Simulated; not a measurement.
# Grüneisen parameters and expansion of WC (Qusongite, P-6m2), part 2 of 4

Which modes of WC (Qusongite) drive its thermal expansion?

DFT LDA, scalar-relativistic, plane waves, PAW; PAW set soft_1.

So far. Step 2 (A first coarse run): The start is under -9.6 GPa at this level and looks like a metal on this mesh. Step 5 (Tight relaxation): The residual pressure is 7.9e-4 GPa, small enough for phonons.

## 6. Lattice dynamics at this volume, V/V0 1

The same q-mesh and k-mesh are kept at every volume, so that much of their error can cancel in the differences.

input.yaml reads:

```yaml
crystal:
  lattice:
    - [2.8839313693, 0.0, 0.0]
    - [-1.4419656847, 2.4975578285, 0.0]
    - [0.0, 0.0, 2.8128253391]
  atoms:
    - { symbol: W, position: [0.0, 0.0, 0.0] }
    - { symbol: C, position: [0.6666666667, 0.3333333333, 0.5] }
kpoints:
  mp_grid: { grid: [18, 18, 16] }
hamiltonian:
  xc: lda
  pseudopotentials: { kind: paw, paw: { folder: soft_1 }, xc_functional: pbe }
scf:
  occupations: { method: methfessel_paxton, width: 0.2 }
  lower_state_search: "off"
output:
  eigenvalues: true
phonons:
  method: dfpt
  qmesh: [3, 3, 4]
  temperatures: { t_max: 1000, t_step: 50 }
  qpath:
    path:
      - [[0.0, 0.0, 0.0], [0.5, 0.0, 0.0], [0.33333333, 0.33333333, 0.0], [0.0, 0.0, 0.0], [0.0, 0.0, 0.5], [0.5, 0.0, 0.5], [0.33333333, 0.33333333, 0.5], [0.0, 0.0, 0.5]]
      - [[0.5, 0.0, 0.5], [0.5, 0.0, 0.0]]
      - [[0.33333333, 0.33333333, 0.0], [0.33333333, 0.33333333, 0.5]]
    npoints: 10
```

On the command line:

```sh
$ dft run input.yaml --threads 18 --pin off --max-ram 92160MiB --backend cuda --events-out ev --progress --plain --runs-dir out --max-vram 78GiB
```

Numbers of over 12 decimals in the logs are rounded to 6 here.

The log of the run:

```text
Warning: phonons: the dynamical matrix that this run interpolates holds no multipole term above the dipole-dipole one, and a site of this crystal is no centre of inversion, so its interpolated transverse optical and acoustic branches and sound speeds can stay off near Gamma, and the density of states and the thermodynamics with them. What a run solves at a wave vector of phonons.qpoints, Gamma apart, where the deck admits one, is free of this, and under fd what a larger phonons.supercell samples
[...]
Crystal: 2 atoms, lattice volume = 20.260 Å³
Basis set: ecut = 420 eV, 405 PW (Γ), exchange–correlation on 40×40×40 points (8 copies of the dense FFT grid, shifted against one another)
Bands: 13, of which v1, the nominal top of the filled ones, is band 9 counted from 1 (8 counted from 0)
Symmetry: 12 space group operations
k-points: 333 of 5184 (time reversal used)
[...]
SCF iter   1: F=—  HF=-10375.427652 eV  |F-HF|=—  |Δ(HF+E_count)|=         —  Δρ=1.34e-1  dr2=4.85e0  ethr=3.10e-3  ⟨swp⟩=5.0  Hψ=22092  notcnv=0
[...]
SCF iter   2: F=—  HF=-10374.813123 eV  |F-HF|=—  |Δ(HF+E_count)|=   6.15e-1  S|Δr|=    0.00e0  Δρ=9.41e-2  dr2=2.45e0  ethr=3.10e-3  ⟨swp⟩=2.0  Hψ=8243  notcnv=0
[...]
SCF iter   9: F=-10374.179924 eV  HF=-10374.179924 eV  |F-HF|=1.82e-12  |Δ(HF+E_count)|=  3.64e-12  S|Δr|=    0.00e0  Δρ=6.31e-8  dr2=2.62e-13  ethr=1.00e-12  ⟨swp⟩=5.1  Hψ=16520  notcnv=0
SCF 1 converged in 9 iterations: F = -10374.179924 eV  dr2 = 2.62e-13
[...]
SCF iter   2: F=-10374.179924 eV  HF=-10374.179924 eV  |F-HF|=1.82e-12  |Δ(HF+E_count)|=   3.15e-9  S|Δr|=    0.00e0  Δρ=1.04e-7  dr2=1.33e-12  ethr=1.00e-12  ⟨swp⟩=5.6  Hψ=16770  notcnv=0
SCF 2 converged in 2 iterations: F = -10374.179924 eV  dr2 = 1.33e-12
phonons: the bands overlap, so this run is a metal and interpolates without the dipole-dipole term. If the crystal is really an insulator or semiconductor, its LO-TO splitting is missing
[...]
NSCF: frozen V_eff on 333 k-points, pencils in batches of 32, up to order 52
[...]
NSCF: frozen V_eff on 333 k-points
[...]
DFPT response loops at q = (0, 0, 0) (fractional): preconditioner auto → Kerker (q_TF=auto, 2.675 Å⁻¹) (partly filled bands, converged f_vac=0.000); β = 1.00, the filter's whole step (`scf.mixing.beta` (0.50) is not read by the response loops under this deck's `scf.mixing.preconditioner`; to damp them name `kerker` or `kerker_dos`, under which they read `scf.mixing.beta`, and type it under 1.00, their step now; both keys bind the ground state too); Anderson in place of MSR1; while a model of the screening serves, it and β = 1 on shorter waves in the place of filter and β
[...]
SCF converged after 9 iterations
[...]
Free energy (F): -10374.179924 eV
[...]
Internal energy: -10374.179749 eV  (E = F + TS)
E sigma→0 (E₀):  -10374.179880 eV
Entropy (-TS):   -0.000175 eV (-0.087 meV/atom)
Fermi energy:    20.680733 eV
[...]
--- Band table (eV; the first three rows and the last of 333) ---
  k-point 0: bands = [... 5 lower, 16.2229, 17.2289, 17.2289, 20.7962, 23.9731, 23.9731, 26.4016, 26.4016]
  k-point 1: bands = [... 5 lower, 16.1866, 17.2736, 17.2736, 20.7767, 23.6097, 23.6097, 26.6265, 26.6265]
  k-point 2: bands = [... 5 lower, 16.0270, 17.4045, 17.4045, 20.8066, 22.8479, 22.8479, 26.9450, 26.9450]
  k-point 332: bands = [... 5 lower, 13.2549, 15.2171, 19.1347, 20.0201, 25.2015, 27.3605, 28.4841, 30.0393]
--- Phonons (Γ-DFPT): 4 representative perturbations + reference (Σ response iterations 12) ---
  ASR residual: 4.639e-5 → 0.000e0 eV/Å²; symmetrization residual: 1.087e-9 eV/Å²
  ASR residual per site (eV/Å²): 4.64e-5 7.16e-6
  Γ frequencies (cm⁻¹): 0.00 0.00 0.00 601.32 626.62 626.62
--- Phonons (arbitrary-q DFPT): 9 irreducible q on the 3×3×4 mesh ---
  q = [0.0000, 0.0000, 0.0000] (star 1, of the zone-centre solve; hermiticity 6.68e-11, symmetrization 3.34e-11): 0.00 0.00 0.00 601.32 626.62 626.62
  q = [0.0000, 0.0000, 0.2500] (star 2, 4 solved perturbations in 3488 linear systems a pass and spin channel, the states on 592 of 5184 k-point pairs; hermiticity 2.55e-10, symmetrization 1.27e-10): 126.05 126.05 211.48 591.08 591.08 721.37
[...]
sum rule: each row above includes the acoustic sum rule's correction from the zone centre's row sums; it moved no ω² by more than (0.40 cm⁻¹)²
  mesh force constants: q→R imaginary residual 0.00e0; ASR residual 4.639e-5 → 0.000e0 eV/Å²; symmetrization residual 1.421e-14 eV/Å²
  interpolated dispersion: 93 rows × 6 modes
  density of states and harmonic sums: on the 27×27×24 q-mesh, interpolated from the force constants of a 3×3×4 supercell (no non-analytic term)
  largest difference from the sums on the solved wave vectors: F 1.63e-2 eV, S 2.34e-5 and C_V 7.17e-6 eV/K
  zero-point energy: 0.161064 eV/cell   skipped modes (ω ≤ 0): 3   left out of the sums: 2.86e-5 of the cell's modes: C_V's classical limit lies that fraction below 3 k_B per atom; for a crystal, a wire or a layer, F and S can be off by more, and a phonons.interpolated_qmesh denser along its periods is the remedy for the sampling
```

Elapsed: 6.5 s, on 1 × NVIDIA GB200 with 18 threads of Arm Neoverse V2, shared host; peak memory 1.9 GiB.

Numbers from this step:

| Quantity | Value |
| --- | --- |
| Γ frequencies | 0, 0, 0, 601.3, 626.6, 626.6 cm⁻¹ (negative: imaginary) |
| lowest frequency on the path | 0 cm⁻¹ |
| zero-point energy | 0.1611 eV/cell |
| point group | -6m2 |
| highest frequency | 768.3 cm⁻¹ |
| Debye temperature from the second moment | 910 K |

No LO-TO term. Phonon branches along the path, in cm⁻¹:

```csv
point,branch 1,branch 2,branch 3,branch 4,branch 5,branch 6
Γ,0,0,0,601,627,627
halfway,125,138,203,623,631,676
M,172,192,273,607,658,716
halfway,194,197,264,614,661,702
K,202,225,247,623,663,688
halfway,146,154,218,624,638,681
Γ,0,0,0,601,627,627
halfway,126,126,212,591,591,721
A,181,181,290,558,558,768
halfway,202,213,270,602,624,743
L,214,236,254,647,686,702
halfway,217,232,252,658,691,691
H,223,224,250,670,678,697
halfway,208,217,265,615,639,733
A,181,181,290,558,558,768
jump to L,214,236,254,647,686,702
halfway,194,227,255,625,646,724
M,172,192,273,607,658,716
jump to K,202,225,247,623,663,688
halfway,224,230,234,665,666,670
H,223,224,250,670,678,697
```

The phonon branches as a text plot (rows in cm⁻¹):

```
    752 |                      *******           ****
    720 |     ****                    **        *    ******
    688 |   **    ******      *        *********     *     ** ***
    656 |  * ********** **   *        * ********     ************
    624 |****** **************       ***        **    **** *
    592 |**    *           *  **    **           **       *
    560 |                       ****               **
    528 |
    496 |
    464 |
    432 |
    400 |
    368 |
    336 |
    304 |                         *                 *
    272 |     ****              ** *****        ****    ***
    240 |    *    *****        *      **********     ***   ******
    208 |   *   ****** *            ***************  ************
    176 |  * *****    * *     * ****               **   ***
    144 |   **         ***   * *
    112 |  **           ***   *
     80 | *              **  *
     48 |**                 *
     16 |*                 **
         Γ     M   K       Γ     A      L   H      A|L   M|K    H
```

Tetrahedra on 27 27 24, mean over bins of 10 cm⁻¹. The phonon density of states by wavenumber; read off at these points:

```csv
wavenumber (cm⁻¹),phonon density of states (1/cm⁻¹/cell)
5,0
25,8.0e-5
45,3.3e-4
65,7.3e-4
85,0.00135
105,0.0023
125,0.00377
145,0.00621
165,0.0112
185,0.0219
205,0.0329
215,0.0328
235,0.0195
255,0.0324
275,0.00334
295,0
315,0
335,0
355,0
375,0
395,0
415,0
435,0
455,0
475,0
495,0
515,0
535,0
555,4.0e-5
585,0.00414
605,0.0103
615,0.0348
625,0.0313
645,0.0278
655,0.0342
665,0.0202
685,0.0152
695,0.0211
705,0.0199
725,0.00695
745,0.00325
765,0.0013
```

Harmonic. Thermo, by row:

```csv
T (K),F_vib (meV/atom),S (J/mol-atom/K),C_V (J/mol-atom/K)
0,80.53,0,0
50,80.48,0.424,1.482
100,79.67,2.987,6.365
150,77.28,6.278,9.94
200,73.17,9.55,12.87
250,67.4,12.69,15.31
300,60.05,15.66,17.24
350,51.2,18.44,18.73
400,40.97,21.01,19.86
450,29.46,23.41,20.74
500,16.74,25.63,21.42
550,2.92,27.7,21.95
600,-11.94,29.62,22.38
650,-27.76,31.43,22.72
700,-44.49,33.12,23
750,-62.08,34.72,23.24
800,-80.46,36.23,23.43
850,-99.61,37.65,23.59
900,-119.5,39,23.73
950,-140,40.29,23.85
1000,-161.2,41.52,23.95
```

The modes has structure finer than the step of the table below, so its rows give means over 20 cm⁻¹, whole bins alone (the curve runs from -10 to 801 cm⁻¹). Peaks (cm⁻¹: height): C 617.5: 0.0331, 653.2: 0.0319, 709.3: 0.0199; W 209.4: 0.0330, 250.2: 0.0331.

Phonopy on the run's constants, 21x21x21 mesh, Gaussian sigma 5.8 cm⁻¹. Table of modes by wavenumber; means over each step; values in 1/cm⁻¹/cell:

```csv
wavenumber (cm⁻¹),C,W
0,0,1.1e-5
20,3.4e-6,5.9e-5
40,1.7e-5,2.6e-4
60,3.9e-5,6.1e-4
80,6.6e-5,0.00114
100,1.1e-4,0.00196
120,1.5e-4,0.00327
140,2.2e-4,0.00541
160,3.0e-4,0.00968
180,3.9e-4,0.0189
200,3.5e-4,0.0297
220,2.8e-4,0.0277
240,2.2e-4,0.0251
260,1.6e-4,0.0207
280,2.1e-5,0.00302
300,2.5e-7,1.3e-4
320,0,0
340,0,0
360,0,0
380,0,0
400,0,0
420,0,0
440,0,0
460,0,0
480,0,0
500,0,0
520,0,0
540,1.1e-5,0
560,9.2e-4,3.9e-6
580,0.00349,4.5e-5
600,0.0101,2.3e-4
620,0.0287,7.5e-4
640,0.0248,4.8e-4
660,0.0256,3.7e-4
680,0.0154,1.5e-4
700,0.0194,1.3e-4
720,0.0132,1.1e-4
740,0.00386,4.0e-5
760,0.00190,1.3e-5
780,1.3e-4,1.2e-7
```

No LO-TO term. The modes at Γ (shares of kinetic energy by element, %):

```csv
mode,frequency (cm⁻¹),symmetry,W %,C %
1,0.0,-,94,6
2,0.0,-,94,6
3,0.0,-,94,6
4,601.3,A2'',6,94
5,626.6,E',6,94
6,626.6,E',6,94
```

Displacements in mode 4 (601.3 cm⁻¹), the largest set to 1:
```
W1   0.00  0.00 -0.07
C2   0.00  0.00  1.00
```

Displacements in mode 5 (626.6 cm⁻¹), the largest set to 1:
```
W1  -0.07  0.00  0.00
C2   1.00  0.00  0.00
```

No mode is imaginary beyond numerical noise at the solved wavevectors.

## 7. A cell at another volume, V/V0 1.015

The volume is fixed at the new value while shape and atoms relax, so that only the volume differs between members of the series.

input.yaml, the sections that differ from step 6:

```yaml
crystal:
  lattice:
    - [2.8982795227, 0.0, 0.0]
    - [-1.4491397614, 2.5099836939, 0.0]
    - [0.0, 0.0, 2.8268197254]
  atoms:
    - { symbol: W, position: [0.0, 0.0, 0.0] }
    - { symbol: C, position: [0.6666666667, 0.3333333333, 0.5] }
output:
  forces: true
  stress: true
  eigenvalues: true
relax:
  adjacent_minimum: "off"
  f_tol: 0.001
  max_steps: 60
  cell: { stress_tol: 0.01, fix: [volume] }
# kpoints, hamiltonian, scf: as in step 6
# phonons: removed
```

The log of the run:

```text
[...]
Crystal: 2 atoms, lattice volume = 20.564 Å³
Basis set: ecut = 420 eV, 405 PW (Γ)
Bands: 13, of which v1, the nominal top of the filled ones, is band 9 counted from 1 (8 counted from 0)
Symmetry: 12 space group operations
[...]
k-points: 333 of 5184 (time reversal used)
[...]
k-point 332: bands = [... 5 lower, 13.0275, 14.9174, 18.7736, 19.6777, 24.7548, 26.8351, 27.9733, 29.5207]
--- Relaxed structure (3 steps of the walk, 2 accepted, 1 SCFs on fresh bases) ---
[...]
cell:  # Å, volume = 20.5641 Å³
    - [2.899570, 2.8880255353441173e-11, 0]
    - [-1.449785, 2.511101, 0]
    - [0, 0, 2.824304]
  atoms:
    - { symbol: W, position: [-3.700743415524894e-17, 0, 0] }
    - { symbol: C, position: [0.666667, 0.333333, 0.500000] }
[key lines of the parts left out:]
SCF converged after 4 iterations
Free energy (F): -10374.174090 eV
Fermi energy:    20.322696 eV
P = ⅓ Tr σ = -6.0781 GPa (-60.781 kbar)
```

The job ended after 4 s (1 × NVIDIA GB200 with 18 threads; peak memory 1.1 GiB; 22 s of CPU time).

Little changed from the start: no atom moved by 0.005 Å and no cell edge by 0.1 %.

## 8. Lattice dynamics at this volume, V/V0 1.015

Phonons at this volume give one point of F(V, T); meshes stay fixed along the series.

input.yaml, the sections that differ from step 7:

```yaml
crystal:
  lattice:
    - [2.8995700285, 0.0, 0.0]
    - [-1.4497850143, 2.5111013047, 0.0]
    - [0.0, 0.0, 2.8243040313]
  atoms:
    - { symbol: W, position: [0.0, 0.0, 0.0] }
    - { symbol: C, position: [0.6666666667, 0.3333333333, 0.5] }
output:
  eigenvalues: true
phonons:
  method: dfpt
  qmesh: [3, 3, 4]
  temperatures: { t_max: 1000, t_step: 50 }
  qpath:
    path:
      - [[0.0, 0.0, 0.0], [0.5, 0.0, 0.0], [0.33333333, 0.33333333, 0.0], [0.0, 0.0, 0.0], [0.0, 0.0, 0.5], [0.5, 0.0, 0.5], [0.33333333, 0.33333333, 0.5], [0.0, 0.0, 0.5]]
      - [[0.5, 0.0, 0.5], [0.5, 0.0, 0.0]]
      - [[0.33333333, 0.33333333, 0.0], [0.33333333, 0.33333333, 0.5]]
    npoints: 10
# kpoints, hamiltonian, scf: as in step 7
# relax: removed
```

The log of the run:

```text
[...]
Crystal: 2 atoms, lattice volume = 20.564 Å³
Basis set: ecut = 420 eV, 405 PW (Γ), exchange–correlation on 40×40×40 points (8 copies of the dense FFT grid, shifted against one another)
Bands: 13, of which v1, the nominal top of the filled ones, is band 9 counted from 1 (8 counted from 0)
Symmetry: 12 space group operations
k-points: 333 of 5184 (time reversal used)
[...]
k-point 332: bands = [... 5 lower, 13.0275, 14.9174, 18.7736, 19.6777, 24.7548, 26.8351, 27.9733, 29.5207]
[...]
ASR residual: 4.835e-5 → 0.000e0 eV/Å²; symmetrization residual: 1.074e-9 eV/Å²
  ASR residual per site (eV/Å²): 4.83e-5 8.32e-6
  Γ frequencies (cm⁻¹): 0.00 0.00 0.00 581.50 611.56 611.56
--- Phonons (arbitrary-q DFPT): 9 irreducible q on the 3×3×4 mesh ---
[...]
interpolated dispersion: 93 rows × 6 modes
[...]
[key lines of the parts left out:]
SCF converged after 9 iterations
Free energy (F): -10374.174090 eV
Fermi energy:    20.322696 eV
```

It took 7.1 s on 1 × NVIDIA GB200 with 18 threads; peak memory 1.9 GiB.

No LO-TO term. Phonon branches along the path, in cm⁻¹:

```csv
point,branch 1,branch 2,branch 3,branch 4,branch 5,branch 6
Γ,0,0,0,582,612,612
halfway,123,135,198,608,612,662
M,169,188,266,593,640,702
halfway,191,192,257,600,642,688
K,197,220,241,608,644,673
halfway,144,150,213,610,619,667
Γ,0,0,0,582,612,612
halfway,124,124,207,576,576,702
A,177,177,284,543,543,750
halfway,198,208,264,587,609,725
L,209,231,249,632,672,685
halfway,211,226,248,644,673,676
H,217,219,246,656,660,682
halfway,203,212,260,600,624,715
A,177,177,284,543,543,750
jump to L,209,231,249,632,672,685
halfway,190,223,249,610,629,708
M,169,188,266,593,640,702
jump to K,197,220,241,608,644,673
halfway,218,225,229,650,651,652
H,217,219,246,656,660,682
```

The phonon branches as a text plot (rows in cm⁻¹):

```
    735 |                      *******           ****
    703 |     ****                    **        *    ******
    672 |   **    ******      *        *********     *     ** ***
    641 |  * ********** **   *        * ********     ************
    610 |******  *************       ***        **    **** *
    578 |**    **         *** **    **           **       *
    547 |                       ****               **
    516 |
    485 |
    453 |
    422 |
    391 |
    360 |
    328 |
    297 |                         *                 *
    266 |     ****              ** *****       *****    ***
    234 |    *    *****        *      **********     ***   ******
    203 |   *   ****** *            ***************  ************
    172 |  * *****    * *     * ****               **   ***
    141 |   **         ***   * *
    109 |  **           ***   *
     78 | *              **  *
     47 |**                 *
     16 |*                 **
         Γ     M   K       Γ     A      L   H      A|L   M|K    H
```

No mode is imaginary beyond numerical noise at the solved wavevectors. The highest zone-centre mode (no LO–TO term) moved by -2.4 % for a volume change of +1.5 %.

## 9. Relaxing at fixed volume, V/V0 0.985

The volume is fixed at the new value while shape and atoms relax, so that only the volume differs between members of the series.

The cell differs from the one that the last finished run ended in (a 2.900 → 2.869 Å, b 2.900 → 2.869 Å, c 2.824 → 2.799 Å).

input.yaml, the sections that differ from step 8:

```yaml
crystal:
  lattice:
    - [2.8694390072, 0.0, 0.0]
    - [-1.4347195036, 2.4850070749, 0.0]
    - [0.0, 0.0, 2.7986902998]
  atoms:
    - { symbol: W, position: [0.0, 0.0, 0.0] }
    - { symbol: C, position: [0.6666666667, 0.3333333333, 0.5] }
output:
  forces: true
  stress: true
  eigenvalues: true
relax:
  adjacent_minimum: "off"
  f_tol: 0.001
  max_steps: 60
  cell: { stress_tol: 0.01, fix: [volume] }
# kpoints, hamiltonian, scf: as in step 8
# phonons: removed
```

The log of the run:

```text
[...]
Crystal: 2 atoms, lattice volume = 19.956 Å³
Basis set: ecut = 420 eV, 405 PW (Γ)
Bands: 13, of which v1, the nominal top of the filled ones, is band 9 counted from 1 (8 counted from 0)
Symmetry: 12 space group operations
[...]
k-points: 333 of 5184 (time reversal used)
[...]
k-point 332: bands = [... 5 lower, 13.4882, 15.5267, 19.5073, 20.3727, 25.6607, 27.9014, 29.0100, 30.5724]
--- Relaxed structure (3 steps of the walk, 2 accepted, 1 SCFs on fresh bases) ---
[...]
cell:  # Å, volume = 19.9563 Å³
    - [2.868167, 0, 0]
    - [-1.434084, 2.483906, 0]
    - [0, 0, 2.801173]
  atoms:
    - { symbol: W, position: [-3.700743415524895e-17, 0, 0] }
    - { symbol: C, position: [0.666667, 0.333333, 0.5] }
[key lines of the parts left out:]
SCF converged after 4 iterations
Free energy (F): -10374.173762 eV
Fermi energy:    21.049320 eV
P = ⅓ Tr σ = 6.5764 GPa (65.764 kbar)
```

The job ended after 4.8 s (1 × NVIDIA GB200 with 18 threads; peak memory 1 GiB).

Little changed from the start: no atom moved by 0.005 Å and no cell edge by 0.1 %.

(Continued in part 3 of 4.)

[Logs are printed without paths, hosts, clocks, repeated set-up lines and the standing remarks that a program may print on its own settings, such as how far it seeks lower states.]

[Hosts, paths, dates, database ids (printed as entryN), source tags and the programs' standing remarks are cut or masked in the printed files.]

[A step with changed settings may run another functional than the one named; its input shows which.]

[Of the runs on displaced cells, only some may be shown.]
